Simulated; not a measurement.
# Calculated records

**ScTi3Sn2: relaxing a made-up structure**

It takes space group P6/mmm (No. 191, hexagonal). Conventional cell: a = 5.596 Å, b = 5.596 Å, c = 4.724 Å, α = 90.00°, β = 90.00°, γ = 120.00°. Sn has 6 Ti at 2.86 Å and 3 Sn at 3.23 Å and 3 Sc at 3.23 Å nearest. Nearest to Ti lie 4 Ti at 2.80 Å and 4 Sn at 2.86 Å. Nearest to Sc lie 6 Sn at 3.23 Å. Farther neighbours are not listed.

```
Sn Ti Sc
1.0
     5.59552    0.00000    0.00000
    -2.79776    4.84586    0.00000
     0.00000    0.00000    4.72390
Sn Ti Sc
2 3 1
Cartesian
  2.7978 1.6153 0.0000
  0.0000 3.2306 0.0000
  -1.3989 2.4229 2.3619
  1.3989 2.4229 2.3619
  2.7978 0.0000 2.3619
  0.0000 0.0000 0.0000
```

```
method               : DFT, PBE, plane-wave PAW, files of the set soft_1, scalar-relativistic, no spin, cell and ions relaxed at zero pressure; PAW set soft_1 (and 1 further level or step)
program              : unnamed code
settings of one run  : cutoff 420 eV, 5×5×7 k-mesh, Fermi-Dirac occupations, smearing width 0.05 eV, PAW set soft 1
cost                 : 2 runs, 23 s in all on 4 threads of Arm Neoverse V2, shared host (the runs of this entry)
notes                : Bands cross the Fermi level, so it is a metal or semimetal at this level. The electron count is odd, which forces that without spin polarisation or a larger cell. The runs have no spin, and magnetism wasn’t tested.
space group, relaxed : P6/mmm
conventional cell    : a = 5.596, b = 5.596, c = 4.724 Å; α = 90.0°, β = 90.0°, γ = 120.0°
volume per atom      : 21.35 Å³ (guess 19.67)
```

ScTi3Sn2 relaxes to P6/mmm with a = 5.596, b = 5.596 and c = 4.724 Å. The guessed volume was 8 % too small.

[Logs are printed without paths, hosts, clocks, repeated set-up lines and the standing remarks that a program may print on its own settings, such as how far it seeks lower states.]

[Hosts, paths, dates, database ids (printed as entryN), source tags and the programs' standing remarks are cut or masked in the printed files.]
